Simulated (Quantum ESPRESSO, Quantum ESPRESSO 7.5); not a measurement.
# 1T-PtSe2, 1 layer, stepped through biaxial strain

What law, if any, do the results for 1T-PtSe2, 1 layer follow against biaxial strain?

Method: plane-wave DFT, PBE, GBRV ultrasoft pseudopotentials, in Quantum ESPRESSO 7.5.

Most raw output is cut from this account.

## 1. Set-up

The cell holds 3 atoms: 2 Se and 1 Pt. Cell: a = 3.750 Å, b = 3.750 Å, c = 17.268 Å, α = 90.0°, β = 90.0°, γ = 120.0°. It derives from PtSe2. Vacuum lies along c.

Set-up: Cell and atoms are first relaxed; each strained cell is then held and the atoms relax in it. A periodic run with 15 Å of vacuum in the starting cell gives the vacuum levels, and bands follow along a path. The bands are repeated with spin-orbit coupling and fully relativistic files.

Members -2, -1, 0, 1 and 2 took the same steps and show in the table alone.

## 2. Relaxing cell and ions of the reference

What the set-up leaves free in this member is relaxed.

Contents of ref.relax.in:

```
&control
  prefix = 'ref.relax'
  outdir = './out'
  pseudo_dir = './pseudo'
  nstep = 80
  forc_conv_thr = 0.0004
  calculation = 'vc-relax'
  etot_conv_thr = 1e-06
/
&system
  ibrav = 0
  nat = 3
  ntyp = 2
  ecutwfc = 50
  ecutrho = 250
  occupations = 'smearing'
  smearing = 'fd'
  degauss = 0.004
/
&electrons
  conv_thr = 1e-09
  mixing_beta = 0.4
  electron_maxstep = 120
  mixing_mode = 'plain'
/
&ions
/
&cell
  cell_dofree = '2Dxy'
  press_conv_thr = 0.3
/
ATOMIC_SPECIES
  Se  78.9710  se_pbe_v1.uspp.F.UPF
  Pt  195.0840  pt_pbe_v1.4.uspp.F.UPF
CELL_PARAMETERS angstrom
  3.75000000000000 0.00000000000000 0.00000000000000
  -1.87500000000000 3.24759526419164 0.00000000000000
  0.00000000000000 0.00000000000000 17.26771779549397
ATOMIC_POSITIONS crystal
  Se  0.666666666700 0.333333333300 0.434336493613
  Pt  0.000000000000 0.000000000000 0.500000000000
  Se  0.333333333300 0.666666666700 0.565663506387
K_POINTS automatic
  12 12 1 0 0 0
```

Launch:

```sh
OMP_NUM_THREADS=1 mpirun -n 4 pw.x -nk 4 -in ref.relax.in > ref.relax.out
```

The job ended after 3.5 min (4 MPI ranks of Arm Neoverse V1, shared host; peak memory 0.69 GiB).

Step by step:

```tsv
step	energy less that of the first step (eV)	largest force (eV/Å)	volume (Å³)
1	0.0000	2.1821	210.29
2	-0.2070	1.3640	213.03
3	-0.3190	0.5957	215.46
4	-0.3432	0.1488	216.48
5	-0.3462	0.0656	216.18
6	-0.3503	0.0003	215.37
7	-0.3558	0.0571	213.80
8	-0.3606	0.0795	211.44
9	-0.3621	0.0452	209.85
10	-0.3623	0.0152	209.72
11	-0.3623	0.0004	209.78
12	-0.3623	0.0000	209.80
13	-0.3622	0.0000	209.80
```

```tsv
cell as run	before	after	change
a (Å)	3.750	3.746	-0.1 %
b (Å)	3.750	3.746	-0.1 %
```

The atoms that moved most (Å, along periodic axes as changes of fractional coordinates times the final cell, across vacuum about the mean position):

```tsv
atom	dx	dy	dz	length
Se1	0.000	0.000	-0.174	0.174
Se3	0.000	0.000	0.174	0.174
```

The relaxed structure:

```xyz
3
Lattice="3.7455 0.0000 0.0000 -1.8728 3.2437 0.0000 0.0000 0.0000 17.2677" Properties=species:S:1:pos:R:3
Se    1.8728    1.0812    7.3256
Pt    0.0000    0.0000    8.6339
Se    0.0000    2.1625    9.9421
```

 The last row is no step: it is a fresh SCF in the final cell with a new plane-wave basis, +0 meV from the row before.

Numbers from this step:

- free energy: -4054.3285 eV
- Fermi energy: -0.4149 eV

## 3. Relaxing the ions, -4 %

Contents of m0.relax.in:

```
&control
  prefix = 'm0.relax'
  outdir = './out'
  pseudo_dir = './pseudo'
  nstep = 40
  forc_conv_thr = 0.0003
  calculation = 'relax'
  tstress = .true.
/
&system
  ibrav = 0
  nat = 3
  ntyp = 2
  ecutwfc = 50
  ecutrho = 250
  occupations = 'smearing'
  smearing = 'fd'
  degauss = 0.002
/
&electrons
  conv_thr = 1e-09
  mixing_beta = 0.4
  electron_maxstep = 120
  mixing_mode = 'plain'
/
&ions
/
ATOMIC_SPECIES
  Se  78.9710  se_pbe_v1.uspp.F.UPF
  Pt  195.0840  pt_pbe_v1.4.uspp.F.UPF
CELL_PARAMETERS angstrom
  3.59572344384000 0.00000000000000 0.00000000000000
  -1.79786172192000 3.11398784736000 0.00000000000000
  0.00000000000000 0.00000000000000 17.26771779500000
ATOMIC_POSITIONS crystal
  Se  0.666666666700 0.333333333300 0.424236160700
  Pt  0.000000000000 0.000000000000 0.500000000000
  Se  0.333333333300 0.666666666700 0.575763839300
K_POINTS automatic
  12 12 1 0 0 0
```

Launch:

```sh
OMP_NUM_THREADS=1 mpirun -n 4 pw.x -nk 4 -in m0.relax.in > m0.relax.out
```

It took 75 s on 4 MPI ranks; peak memory 0.63 GiB; 5 min of CPU time.

The steps of the relaxation:

```tsv
step	energy less that of the first step (eV)	largest force (eV/Å)
1	0.0000	1.1489
2	-0.0464	0.8173
3	-0.0798	0.4687
4	-0.0970	0.0272
5	-0.0970	0.0010
```

The atoms that moved most (Å):

```tsv
atom	dx	dy	dz	length
Se3	0.000	0.000	0.087	0.087
Se1	0.000	0.000	-0.087	0.087
```

Final coordinates:

```cif
data_structure
_symmetry_space_group_name_H-M 'P 1'
_symmetry_Int_Tables_number 1
_cell_length_a 3.5957
_cell_length_b 3.5957
_cell_length_c 17.2677
_cell_angle_alpha 90.000
_cell_angle_beta 90.000
_cell_angle_gamma 120.000
_cell_volume 193.35
loop_
_atom_site_label
_atom_site_type_symbol
_atom_site_fract_x
_atom_site_fract_y
_atom_site_fract_z
_atom_site_occupancy
Se1 Se 0.66667 0.33333 0.41921 1
Pt2 Pt 0.00000 0.00000 0.50000 1
Se3 Se 0.33333 0.66667 0.58079 1
```

The relaxation lowers the energy by 32 meV an atom.

Read from the output:

| Quantity | Value |
| --- | --- |
| free energy | -4054.2115 eV |
| Fermi energy | 0.1728 eV |

## 4. SCF with pw.x, -4 %

The self-consistent run of this member.

Contents of m0.scf.in:

```
&control
  prefix = 'm0.scf'
  outdir = './out'
  pseudo_dir = './pseudo'
  calculation = 'scf'
  tprnfor = .true.
/
&system
  ibrav = 0
  nat = 3
  ntyp = 2
  ecutwfc = 40
  ecutrho = 200
  occupations = 'smearing'
  smearing = 'fd'
  degauss = 0.002
  nbnd = 18
/
&electrons
  conv_thr = 1e-09
  mixing_beta = 0.4
  electron_maxstep = 120
  mixing_mode = 'plain'
/
ATOMIC_SPECIES
  Se  78.9710  se_pbe_v1.uspp.F.UPF
  Pt  195.0840  pt_pbe_v1.4.uspp.F.UPF
CELL_PARAMETERS angstrom
  3.59572344384000 0.00000000000000 0.00000000000000
  -1.79786172192000 3.11398784736000 0.00000000000000
  0.00000000000000 0.00000000000000 17.26771779500000
ATOMIC_POSITIONS crystal
  Se  0.666666666700 0.333333333300 0.419210753400
  Pt  0.000000000000 0.000000000000 0.500000000000
  Se  0.333333333300 0.666666666700 0.580789246600
K_POINTS automatic
  12 12 1 0 0 0
```

Launch:

```sh
OMP_NUM_THREADS=1 mpirun -n 4 pw.x -nk 4 -in m0.scf.in > m0.scf.out
```

Run time: 16 s. Hardware: 4 MPI ranks; peak memory 0.46 GiB; 65 s of CPU time.

Read from the output:

* free energy: -4054.1902 eV
* Fermi energy: 0.1733 eV
* valence top, on the run's zero: -0.4057 eV
* conduction bottom, on the run's zero: 0.7205 eV
* gap by band count: 1.126 eV

## 5. Potential by pp.x, -4 %

plot_num = 11 writes the bare and Hartree potential, from which vacuum levels or, in a crystal, the mean potential are read.

Contents of m0.pot.in:

```
&inputpp
  prefix = 'm0.scf'
  outdir = './out'
  filplot = 'm0.pot.dat'
  plot_num = 11
/
```

Launch:

```sh
OMP_NUM_THREADS=1 mpirun -n 4 pp.x -in m0.pot.in > m0.pot.out
```

Elapsed: 0.99 s, on 4 MPI ranks; peak memory 0.09 GiB.

Read from the output:

| Quantity | Value |
| --- | --- |
| slope of the potential above | 8.84e-5 eV/Å |
| upper vacuum line continued to the top atoms, over the valence top | 5.358 eV |
| slope of the potential below | -1.06e-4 eV/Å |
| lower vacuum line continued to the bottom atoms, over the valence top | 5.358 eV |
| vacuum level at the upper face over the valence top of the mesh | 5.359 eV |
| vacuum level at the lower face over the valence top of the mesh | 5.359 eV |

Electrostatic potential energy of an electron; zero at the highest filled level of the SCF mesh. Potential energy, planar mean against z:

```tsv
z (Å)	potential energy, planar mean (eV)
0.0	5.36
0.5	5.36
1.0	5.36
1.5	5.36
2.0	5.36
2.5	5.36
3.0	5.36
3.5	5.36
4.0	5.35
4.5	5.34
5.0	5.29
5.5	5.07
6.0	4.14
6.5	0.103
7.0	-10.6
7.5	-11.5
8.0	-7.82
8.5	-13.7
9.0	-11.6
9.5	-7.86
10.0	-13.2
10.5	-5.48
11.0	2.68
11.5	4.74
12.0	5.21
12.5	5.32
13.0	5.35
13.5	5.36
14.0	5.36
14.5	5.36
15.0	5.36
15.5	5.36
16.0	5.36
16.5	5.36
17.0	5.36
```

## 6. Band structure, -4 %

Bands along a path place the edges.

m0.bands.in is the input of step 4 with these lines changed:

```diff
@@ -1,7 +1,6 @@
 &control
-  prefix = 'm0.scf'
+  prefix = 'm0.bands'
   outdir = './out'
   pseudo_dir = './pseudo'
-  calculation = 'scf'
-  tprnfor = .true.
+  calculation = 'bands'
 /
@@ -16,6 +15,6 @@
   degauss = 0.002
-  nbnd = 18
+  nbnd = 20
 /
 &electrons
-  conv_thr = 1e-09
+  conv_thr = 1e-07
   mixing_beta = 0.4
@@ -35,3 +34,7 @@
   Se  0.333333333300 0.666666666700 0.580789246600
-K_POINTS automatic
-  12 12 1 0 0 0
+K_POINTS crystal_b
+4
+  0.0000000000 0.0000000000 0.0000000000 12
+  0.5000000000 0.0000000000 0.0000000000 12
+  0.3333333333 0.3333333333 0.0000000000 12
+  0.0000000000 0.0000000000 0.0000000000 1
```

Launch:

```sh
cp -r out/m0.scf.save out/m0.bands.save
cp out/m0.scf.xml out/m0.bands.xml
OMP_NUM_THREADS=1 mpirun -n 4 pw.x -nk 4 -in m0.bands.in > m0.bands.out
```

Elapsed: 29 s, on 4 MPI ranks; peak memory 0.31 GiB; 1.9 min of CPU time.

Numbers from this step:

```
valence top, on the run's zero       : -0.4056 eV
conduction bottom, on the run's zero : 0.7207 eV
```

Band numbers count within the set of bands kept for display. Electronic bands along the path, in eV, zero at the highest filled level of the SCF mesh; v1 is the highest filled band, c1 the lowest empty one:

```tsv
point	v4	v3	v2	v1	c1	c2	c3	c4
Γ	-1.77	-1.18	-0.01	-0.01	2.84	2.84	4.23	4.96
halfway	-2.60	-0.96	-0.66	-0.34	1.19	2.38	5.40	5.57
M	-2.43	-2.02	-1.93	-1.77	2.31	2.50	4.38	5.86
halfway	-2.66	-2.47	-1.50	-1.15	1.61	2.11	5.18	6.90
K	-2.80	-2.69	-1.15	-1.15	1.53	1.53	5.63	7.77
halfway	-2.52	-1.24	-0.85	-0.36	1.42	1.76	5.81	6.02
Γ	-1.77	-1.18	-0.01	-0.01	2.84	2.84	4.23	4.96
```

Along this path the valence top lies near Γ and the conduction bottom between K and Γ.

## 7. Ground state, -4 %

Level of this step: plane-wave DFT, PBE, PseudoDojo fully relativistic norm-conserving pseudopotentials (Quantum ESPRESSO 7.5).

m0.soc.in is the input of step 4 with these lines changed:

```diff
@@ -1,3 +1,3 @@
 &control
-  prefix = 'm0.scf'
+  prefix = 'm0.soc'
   outdir = './out'
@@ -11,4 +11,4 @@
   ntyp = 2
-  ecutwfc = 40
-  ecutrho = 200
+  ecutwfc = 78
+  ecutrho = 312
   occupations = 'smearing'
@@ -16,6 +16,8 @@
   degauss = 0.002
-  nbnd = 18
+  noncolin = .true.
+  lspinorb = .true.
+  nbnd = 56
 /
 &electrons
-  conv_thr = 1e-09
+  conv_thr = 1e-07
   mixing_beta = 0.4
@@ -25,4 +27,4 @@
 ATOMIC_SPECIES
-  Se  78.9710  se_pbe_v1.uspp.F.UPF
-  Pt  195.0840  pt_pbe_v1.4.uspp.F.UPF
+  Se  78.9710  Se.dojo-fr-pbe-0.4-standard.upf
+  Pt  195.0840  Pt.dojo-fr-pbe-0.4-standard.upf
 CELL_PARAMETERS angstrom
@@ -36,2 +38,2 @@
 K_POINTS automatic
-  12 12 1 0 0 0
+  6 6 1 0 0 0
```

Launch:

```sh
OMP_NUM_THREADS=1 mpirun -n 4 pw.x -nk 2 -in m0.soc.in > m0.soc.out
```

Elapsed: 74 s, on 4 MPI ranks; peak memory 0.98 GiB.

Read from the output:

- free energy: -10157.4829 eV
- Fermi energy: 1.202 eV
- valence top, on the run's zero: 0.5905 eV
- conduction bottom, on the run's zero: 1.822 eV
- gap by band count: 1.232 eV

## 8. Bands along a path, -4 %

Contents of m0.soc.bands.in:

```
&control
  prefix = 'm0.soc.bands'
  outdir = './out'
  pseudo_dir = './pseudo'
  calculation = 'bands'
/
&system
  ibrav = 0
  nat = 3
  ntyp = 2
  ecutwfc = 78
  ecutrho = 312
  occupations = 'smearing'
  smearing = 'fd'
  degauss = 0.002
  noncolin = .true.
  lspinorb = .true.
  nbnd = 56
/
&electrons
  conv_thr = 1e-07
  mixing_beta = 0.4
  electron_maxstep = 120
  mixing_mode = 'plain'
/
ATOMIC_SPECIES
  Se  78.9710  Se.dojo-fr-pbe-0.4-standard.upf
  Pt  195.0840  Pt.dojo-fr-pbe-0.4-standard.upf
CELL_PARAMETERS angstrom
  3.59572344384000 0.00000000000000 0.00000000000000
  -1.79786172192000 3.11398784736000 0.00000000000000
  0.00000000000000 0.00000000000000 17.26771779500000
ATOMIC_POSITIONS crystal
  Se  0.666666666700 0.333333333300 0.419210753400
  Pt  0.000000000000 0.000000000000 0.500000000000
  Se  0.333333333300 0.666666666700 0.580789246600
K_POINTS crystal_b
4
  0.0000000000 0.0000000000 0.0000000000 10
  0.5000000000 0.0000000000 0.0000000000 10
  0.3333333333 0.3333333333 0.0000000000 10
  0.0000000000 0.0000000000 0.0000000000 1
```

Launch:

```sh
cp -r out/m0.soc.save out/m0.soc.bands.save
cp out/m0.soc.xml out/m0.soc.bands.xml
OMP_NUM_THREADS=1 mpirun -n 4 pw.x -nk 4 -in m0.soc.bands.in > m0.soc.bands.out
```

The job ended after 3 min (4 MPI ranks; peak memory 1.1 GiB; 12 min of CPU time).

This step gave:

| Item | Value |
| --- | --- |
| valence top, on the run's zero | 0.5918 eV |
| conduction bottom, on the run's zero | 1.533 eV |
| gap by band count | 0.9413 eV |

Band numbers count within the set of bands kept for display. The electronic bands at the labelled points (eV, zero at the highest filled level of the SCF mesh; v1 is the highest filled band, c1 the lowest empty one):

```tsv
point	v4	v3	v2	v1	c1	c2	c3	c4
Γ	-0.40	-0.40	0.00	0.00	2.63	2.63	2.65	2.65
halfway	-0.88	-0.88	-0.42	-0.42	1.03	1.03	2.19	2.19
M	-1.97	-1.97	-1.83	-1.83	2.14	2.14	2.31	2.31
halfway	-1.69	-1.69	-1.26	-1.26	1.42	1.42	1.95	1.95
K	-1.43	-1.43	-1.18	-1.18	1.34	1.34	1.38	1.38
halfway	-1.08	-1.08	-0.46	-0.46	1.23	1.23	1.59	1.59
Γ	-0.40	-0.40	0.00	0.00	2.63	2.63	2.65	2.65
```

Along this path the valence top lies at Γ and the conduction bottom between K and Γ.

## 9. Relaxing the ions, -3 %

Level of this step: plane-wave DFT, PBE, GBRV ultrasoft pseudopotentials (Quantum ESPRESSO 7.5).

Contents of m1.relax.in:

```
&control
  prefix = 'm1.relax'
  outdir = './out'
  pseudo_dir = './pseudo'
  nstep = 40
  forc_conv_thr = 0.0003
  calculation = 'relax'
  tstress = .true.
/
&system
  ibrav = 0
  nat = 3
  ntyp = 2
  ecutwfc = 50
  ecutrho = 250
  occupations = 'smearing'
  smearing = 'fd'
  degauss = 0.002
/
&electrons
  conv_thr = 1e-09
  mixing_beta = 0.4
  electron_maxstep = 120
  mixing_mode = 'plain'
/
&ions
/
ATOMIC_SPECIES
  Se  78.9710  se_pbe_v1.uspp.F.UPF
  Pt  195.0840  pt_pbe_v1.4.uspp.F.UPF
CELL_PARAMETERS angstrom
  3.63317889638000 0.00000000000000 0.00000000000000
  -1.81658944819000 3.14642522077000 0.00000000000000
  0.00000000000000 0.00000000000000 17.26771779500000
ATOMIC_POSITIONS crystal
  Se  0.666666666700 0.333333333300 0.424236160700
  Pt  0.000000000000 0.000000000000 0.500000000000
  Se  0.333333333300 0.666666666700 0.575763839300
K_POINTS automatic
  12 12 1 0 0 0
```

Launch:

```sh
OMP_NUM_THREADS=1 mpirun -n 4 pw.x -nk 4 -in m1.relax.in > m1.relax.out
```

Run time: 77 s. Hardware: 4 MPI ranks; peak memory 0.66 GiB; 5.2 min of CPU time.

Step by step:

```tsv
step	energy less that of the first step (eV)	largest force (eV/Å)
1	0.0000	0.8188
2	-0.0238	0.5949
3	-0.0414	0.3563
4	-0.0516	0.0153
5	-0.0516	0.0004
```

The atoms that moved most (Å):

```tsv
atom	dx	dy	dz	length
Se3	0.000	0.000	0.064	0.064
Se1	0.000	0.000	-0.064	0.064
```

The relaxed structure:

```cif
data_structure
_symmetry_space_group_name_H-M 'P 1'
_symmetry_Int_Tables_number 1
_cell_length_a 3.6332
_cell_length_b 3.6332
_cell_length_c 17.2677
_cell_angle_alpha 90.000
_cell_angle_beta 90.000
_cell_angle_gamma 120.000
_cell_volume 197.40
loop_
_atom_site_label
_atom_site_type_symbol
_atom_site_fract_x
_atom_site_fract_y
_atom_site_fract_z
_atom_site_occupancy
Se1 Se 0.66667 0.33333 0.42051 1
Pt2 Pt 0.00000 0.00000 0.50000 1
Se3 Se 0.33333 0.66667 0.57949 1
```

The relaxation lowers the energy by 17 meV an atom.

This step gave:

| Property | Result |
| --- | --- |
| free energy | -4054.2629 eV |
| Fermi energy | -0.0015 eV |

## 10. SCF with pw.x, -3 %

Contents of m1.scf.in:

```
&control
  prefix = 'm1.scf'
  outdir = './out'
  pseudo_dir = './pseudo'
  calculation = 'scf'
  tprnfor = .true.
/
&system
  ibrav = 0
  nat = 3
  ntyp = 2
  ecutwfc = 40
  ecutrho = 200
  occupations = 'smearing'
  smearing = 'fd'
  degauss = 0.002
  nbnd = 18
/
&electrons
  conv_thr = 1e-09
  mixing_beta = 0.4
  electron_maxstep = 120
  mixing_mode = 'plain'
/
ATOMIC_SPECIES
  Se  78.9710  se_pbe_v1.uspp.F.UPF
  Pt  195.0840  pt_pbe_v1.4.uspp.F.UPF
CELL_PARAMETERS angstrom
  3.63317889638000 0.00000000000000 0.00000000000000
  -1.81658944819000 3.14642522077000 0.00000000000000
  0.00000000000000 0.00000000000000 17.26771779500000
ATOMIC_POSITIONS crystal
  Se  0.666666666700 0.333333333300 0.420511461800
  Pt  0.000000000000 0.000000000000 0.500000000000
  Se  0.333333333300 0.666666666700 0.579488538200
K_POINTS automatic
  12 12 1 0 0 0
```

Launch:

```sh
OMP_NUM_THREADS=1 mpirun -n 4 pw.x -nk 4 -in m1.scf.in > m1.scf.out
```

Run time: 18 s. Hardware: 4 MPI ranks; peak memory 0.5 GiB; 71 s of CPU time.

Numbers from this step:

- free energy: -4054.2416 eV
- Fermi energy: -5.00e-4 eV
- valence top, on the run's zero: -0.6049 eV
- conduction bottom, on the run's zero: 0.6441 eV
- gap by band count: 1.249 eV

## 11. Self-consistent run, -3 %

Level of this step: plane-wave DFT, PBE, PseudoDojo fully relativistic norm-conserving pseudopotentials (Quantum ESPRESSO 7.5).

m1.soc.in is the input of step 10 with these lines changed:

```diff
@@ -1,3 +1,3 @@
 &control
-  prefix = 'm1.scf'
+  prefix = 'm1.soc'
   outdir = './out'
@@ -11,4 +11,4 @@
   ntyp = 2
-  ecutwfc = 40
-  ecutrho = 200
+  ecutwfc = 78
+  ecutrho = 312
   occupations = 'smearing'
@@ -16,6 +16,8 @@
   degauss = 0.002
-  nbnd = 18
+  noncolin = .true.
+  lspinorb = .true.
+  nbnd = 56
 /
 &electrons
-  conv_thr = 1e-09
+  conv_thr = 1e-07
   mixing_beta = 0.4
@@ -25,4 +27,4 @@
 ATOMIC_SPECIES
-  Se  78.9710  se_pbe_v1.uspp.F.UPF
-  Pt  195.0840  pt_pbe_v1.4.uspp.F.UPF
+  Se  78.9710  Se.dojo-fr-pbe-0.4-standard.upf
+  Pt  195.0840  Pt.dojo-fr-pbe-0.4-standard.upf
 CELL_PARAMETERS angstrom
@@ -36,2 +38,2 @@
 K_POINTS automatic
-  12 12 1 0 0 0
+  6 6 1 0 0 0
```

Launch:

```sh
OMP_NUM_THREADS=1 mpirun -n 4 pw.x -nk 2 -in m1.soc.in > m1.soc.out
```

It took 76 s on 4 MPI ranks; peak memory 0.99 GiB.

Numbers from this step:

| Property | Result |
| --- | --- |
| free energy | -10157.5366 eV |
| Fermi energy | 0.9601 eV |
| valence top, on the run's zero | 0.3759 eV |
| conduction bottom, on the run's zero | 1.694 eV |
| gap by band count | 1.318 eV |

## 12. Relaxing the ions, 3 %

Level of this step: plane-wave DFT, PBE, GBRV ultrasoft pseudopotentials (Quantum ESPRESSO 7.5).

Contents of m7.relax.in:

```
&control
  prefix = 'm7.relax'
  outdir = './out'
  pseudo_dir = './pseudo'
  nstep = 40
  forc_conv_thr = 0.0003
  calculation = 'relax'
  tstress = .true.
/
&system
  ibrav = 0
  nat = 3
  ntyp = 2
  ecutwfc = 50
  ecutrho = 250
  occupations = 'smearing'
  smearing = 'fd'
  degauss = 0.002
/
&electrons
  conv_thr = 1e-09
  mixing_beta = 0.4
  electron_maxstep = 120
  mixing_mode = 'plain'
/
&ions
/
ATOMIC_SPECIES
  Se  78.9710  se_pbe_v1.uspp.F.UPF
  Pt  195.0840  pt_pbe_v1.4.uspp.F.UPF
CELL_PARAMETERS angstrom
  3.85791161162000 0.00000000000000 0.00000000000000
  -1.92895580581000 3.34104946123000 0.00000000000000
  0.00000000000000 0.00000000000000 17.26771779500000
ATOMIC_POSITIONS crystal
  Se  0.666666666700 0.333333333300 0.424236160700
  Pt  0.000000000000 0.000000000000 0.500000000000
  Se  0.333333333300 0.666666666700 0.575763839300
K_POINTS automatic
  12 12 1 0 0 0
```

Launch:

```sh
OMP_NUM_THREADS=1 mpirun -n 4 pw.x -nk 4 -in m7.relax.in > m7.relax.out
```

Run time: 2 min. Hardware: 4 MPI ranks; peak memory 0.72 GiB; 8 min of CPU time.

Step by step:

```tsv
step	energy less that of the first step (eV)	largest force (eV/Å)
1	0.0000	0.6047
2	-0.0136	0.4856
3	-0.0250	0.3518
4	-0.0353	0.1458
5	-0.0374	0.0037
6	-0.0374	0.0000
```

The atoms that moved most (Å):

```tsv
atom	dx	dy	dz	length
Se1	0.000	0.000	0.061	0.061
Se3	0.000	0.000	-0.061	0.061
```

Final coordinates:

```cif
data_structure
_symmetry_space_group_name_H-M 'P 1'
_symmetry_Int_Tables_number 1
_cell_length_a 3.8579
_cell_length_b 3.8579
_cell_length_c 17.2677
_cell_angle_alpha 90.000
_cell_angle_beta 90.000
_cell_angle_gamma 120.000
_cell_volume 222.57
loop_
_atom_site_label
_atom_site_type_symbol
_atom_site_fract_x
_atom_site_fract_y
_atom_site_fract_z
_atom_site_occupancy
Se1 Se 0.66667 0.33333 0.42776 1
Pt2 Pt 0.00000 0.00000 0.50000 1
Se3 Se 0.33333 0.66667 0.57224 1
```

The relaxation lowers the energy by 12 meV an atom.

Numbers from this step:

```
free energy  : -4054.2693 eV
Fermi energy : -0.7431 eV
```

## 13. Self-consistent run, 3 %

Contents of m7.scf.in:

```
&control
  prefix = 'm7.scf'
  outdir = './out'
  pseudo_dir = './pseudo'
  calculation = 'scf'
  tprnfor = .true.
/
&system
  ibrav = 0
  nat = 3
  ntyp = 2
  ecutwfc = 40
  ecutrho = 200
  occupations = 'smearing'
  smearing = 'fd'
  degauss = 0.002
  nbnd = 18
/
&electrons
  conv_thr = 1e-09
  mixing_beta = 0.4
  electron_maxstep = 120
  mixing_mode = 'plain'
/
ATOMIC_SPECIES
  Se  78.9710  se_pbe_v1.uspp.F.UPF
  Pt  195.0840  pt_pbe_v1.4.uspp.F.UPF
CELL_PARAMETERS angstrom
  3.85791161162000 0.00000000000000 0.00000000000000
  -1.92895580581000 3.34104946123000 0.00000000000000
  0.00000000000000 0.00000000000000 17.26771779500000
ATOMIC_POSITIONS crystal
  Se  0.666666666700 0.333333333300 0.427760382300
  Pt  0.000000000000 0.000000000000 0.500000000000
  Se  0.333333333300 0.666666666700 0.572239617700
K_POINTS automatic
  12 12 1 0 0 0
```

Launch:

```sh
OMP_NUM_THREADS=1 mpirun -n 4 pw.x -nk 4 -in m7.scf.in > m7.scf.out
```

It took 18 s on 4 MPI ranks; peak memory 0.52 GiB; 71 s of CPU time.

Read from the output:

* free energy: -4054.2483 eV
* Fermi energy: -0.7406 eV
* valence top, on the run's zero: -1.340 eV
* conduction bottom, on the run's zero: -0.1595 eV
* gap by band count: 1.181 eV

(Part 1 of 2 ends here.)

[Logs are printed without paths, hosts, clocks, repeated set-up lines and the standing remarks that a program may print on its own settings, such as how far it seeks lower states.]

[Hosts, paths, dates, database ids (printed as entryN), source tags and the programs' standing remarks are cut or masked in the printed files.]

[Maps of the electrostatic potential energy from the unnamed code leave out the sawtooth potential of an applied field or a dipole correction, so their vacuum need not be flat; planar profiles and work functions include it.]
